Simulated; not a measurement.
# Simulated STM of Rh(100)-(2x1) missing row, part 2 of 2

What would an STM show on Rh(100)-(2x1) missing row at several biases?

Plane-wave DFT, r2SCAN, built-in PAW (the session's first sound run).

So far, work function, upper face (eV): step 2 (relaxation) 4.56; step 3 (band densities for the images) 4.58.

### Step 4. A changed input

A run with a changed input: it repeats the earlier run that gave the images with kpoints.mp_grid.grid from [12, 22, 1] to [3, 6, 1]; its output block differs too.

Input file input.yaml:

```yaml
crystal:
  lattice:
    - [5.374011537, 0.0, 0.0]
    - [0.0, 2.6870057685, 0.0]
    - [0.0, 0.0, 22.7]
  atoms:
    - { symbol: Rh, position: [0.25, 0.5, 0.3744493392] }
    - { symbol: Rh, position: [0.75, 0.5, 0.3744493392] }
    - { symbol: Rh, position: [0.0, 0.0, 0.4581497797] }
    - { symbol: Rh, position: [0.5, 0.0, 0.4581497797] }
    - { symbol: Rh, position: [0.2592590173, 0.5, 0.5415174246] }
    - { symbol: Rh, position: [0.7407409827, 0.5, 0.5415174246] }
    - { symbol: Rh, position: [0.0, 0.0, 0.6153433584] }
kpoints:
  mp_grid: { grid: [3, 6, 1] }
hamiltonian:
  xc: r2scan
scf:
  occupations: { method: fermi_dirac, width: 0.05 }
  convergence: { dr2_threshold: 1.0e-09 }
  n_extra_bands: 17
efield:
  axis: 3
  dipole_correction: true
  ramp_position: 0.97
  ramp_width: 0.06
output:
  band_densities: [{ e_range: [-1.0, 0] }, { e_range: [0, 1.0] }]
  write_potential: true
  write_density: true
  volumetric_format: npy
```

Launch:

```bash
$ dft run input.yaml --threads 4 --pin off --max-ram 6144MiB --backend cpu --events-out ev --progress --plain --runs-dir out
```

It took 27 s on 4 threads of Arm Neoverse V1, shared host; peak memory 1.3 GiB; 1.7 min of CPU time.

```
                                    quantity  this run  earlier run  difference
              work function, upper face (eV)     4.600        4.578       0.022
              work function, lower face (eV)     5.144        5.091       0.054
               dipole along the normal (e·Å)   0.04343      0.04087      0.0026
                decay constant at -1 V (Å⁻¹)     1.235        1.223       0.012
corrugation at -1 V, setpoint from 3.5 Å (Å)    0.8650       0.8464       0.019
                decay constant at +1 V (Å⁻¹)     1.077        1.110      -0.033
corrugation at +1 V, setpoint from 3.5 Å (Å)    0.5765       0.6459      -0.069
```

What moves beyond 0.01 in its unit (for the dipole 0.5 % and 5e-5 e·Å, for corrugations under 0.1 Å a tenth of their size): dipole along the normal (+0.00256 e·Å), corrugation at +1 V, setpoint from 3.5 Å (-0.0694 Å), work function, lower face (+0.0537 eV), decay constant at +1 V (-0.0335 Å⁻¹) and work function, upper face (+0.0217 eV), among others.

The change shows in the results, which are not taken further.

### Step 5. A changed input: efield.amplitude = 0.1 and efield.ramp_width = 0.15

Another changed input: it repeats the earlier run that gave the images with efield.amplitude to 0.1 and efield.ramp_width from 0.06 to 0.15; its output block differs too.

input.yaml: that of step 4 with these lines changed.

```diff
@@ -14,3 +14,3 @@
 kpoints:
-  mp_grid: { grid: [3, 6, 1] }
+  mp_grid: { grid: [12, 22, 1] }
 hamiltonian:
@@ -25,3 +25,4 @@
   ramp_position: 0.97
-  ramp_width: 0.06
+  ramp_width: 0.15
+  amplitude: 0.1
 output:
```

The job ended after 3.4 min (4 threads; peak memory 3.2 GiB).

Numbers from this step:

| Quantity | Value |
| --- | --- |
| energy at zero smearing | -44901.6631 eV |
| dipole along the normal | 0.1094 e·Å |
| decay constant at -1 V | 1.259 Å⁻¹ |
| decay constant at +1 V | 1.150 Å⁻¹ |

Tip height over the top atom over a1 and a2. Constant current at the density 7.786e-05 e/Å^3, sample bias -1 V.

Ten even steps from '0' (2.91 Å) to '9' (3.74 Å):
```
99987653100013567899
99987653100013567899
99987653100013567899
99987653100013567899
99987653100013567899
99987653100013567899
99987653100013567899
99987653100013567899
99987653100013567899
99987653100013567899
99987653100013567899
99987653100013567899
99987653100013567899
99987653100013567899
99987653100013567899
99987653100013567899
99987653100013567899
99987653100013567899
99987653100013567899
99987653100013567899
```
Columns: a1 from 0 to 0.95; rows upwards: a2 from 0 to 0.95.

Tip height over the top atom over a1 and a2. Constant current at the density 1.080e-04 e/Å^3, sample bias +1 V.

Ten even steps from '0' (3.07 Å) to '9' (3.71 Å):
```
99987653200023567899
99987653200023567899
99987653200023567899
99987653100013567899
99987653100013567899
99987653100013567899
99987653100013567899
99987643100013467899
99987643100013467899
99987643100013467899
99987643100013467899
99987643100013467899
99987653100013567899
99987653100013567899
99987653100013567899
99987653100013567899
99987653200023567899
99987653200023567899
99987653200023567899
99987653200023567899
```
Columns: a1 from 0 to 0.95; rows upwards: a2 from 0 to 0.95.

```
                                    quantity  this run  earlier run  difference
               dipole along the normal (e·Å)    0.1094      0.04087       0.068
                decay constant at -1 V (Å⁻¹)     1.259        1.223       0.036
corrugation at -1 V, setpoint from 3.5 Å (Å)    0.8348       0.8464      -0.012
                decay constant at +1 V (Å⁻¹)     1.150        1.110       0.040
corrugation at +1 V, setpoint from 3.5 Å (Å)    0.6381       0.6459     -0.0078
```

The applied field differs between the two, so the dipoles differ in any case.

Besides the dipole, what moves beyond 0.01 in its unit (for the dipole 0.5 % and 5e-5 e·Å, for corrugations under 0.1 Å a tenth of their size): decay constant at +1 V (+0.0395 Å⁻¹), decay constant at -1 V (+0.0358 Å⁻¹) and corrugation at -1 V, setpoint from 3.5 Å (-0.0116 Å).

### Step 6. Results

| Quantity | Value |
| --- | --- |
| work function | 4.58 eV |
| filled states, sample bias -0.3 V, setpoint the mean density at 3.5 Å | corrugation 1.1 Å, highest over Rh |
| filled states, sample bias -1 V, setpoint the mean density at 3.5 Å | corrugation 0.85 Å, highest over Rh |
| filled states, sample bias -2 V, setpoint the mean density at 3.5 Å | corrugation 0.82 Å, highest over Rh |
| empty states, sample bias +0.3 V, setpoint the mean density at 3.5 Å | corrugation 0.64 Å, highest over Rh |
| empty states, sample bias +1 V, setpoint the mean density at 3.5 Å | corrugation 0.65 Å, highest over Rh |
| empty states, sample bias +2 V, setpoint the mean density at 3.5 Å | corrugation 0.66 Å, highest over Rh |

The bright spots lie over Rh in the filled states and over Rh in the empty states, with corrugations from 0.64 to 1.1 Å. Between 3 and 5 Å the density falls as exp(−2κz) with κ from 1.00 to 1.24 Å⁻¹, so the current drops by a factor of 7.5 to 12 per ångström. The Tersoff-Hamann model takes an s-wave tip and leaves out forces between tip and sample. The in-plane cell was held at the value typed in, not relaxed. Spin-orbit coupling is left out, which matters for the bands of elements this heavy.

[Logs are printed without paths, hosts, clocks, repeated set-up lines and the standing remarks that a program may print on its own settings, such as how far it seeks lower states.]

[Hosts, paths, dates, database ids (printed as entryN), source tags and the programs' standing remarks are cut or masked in the printed files.]
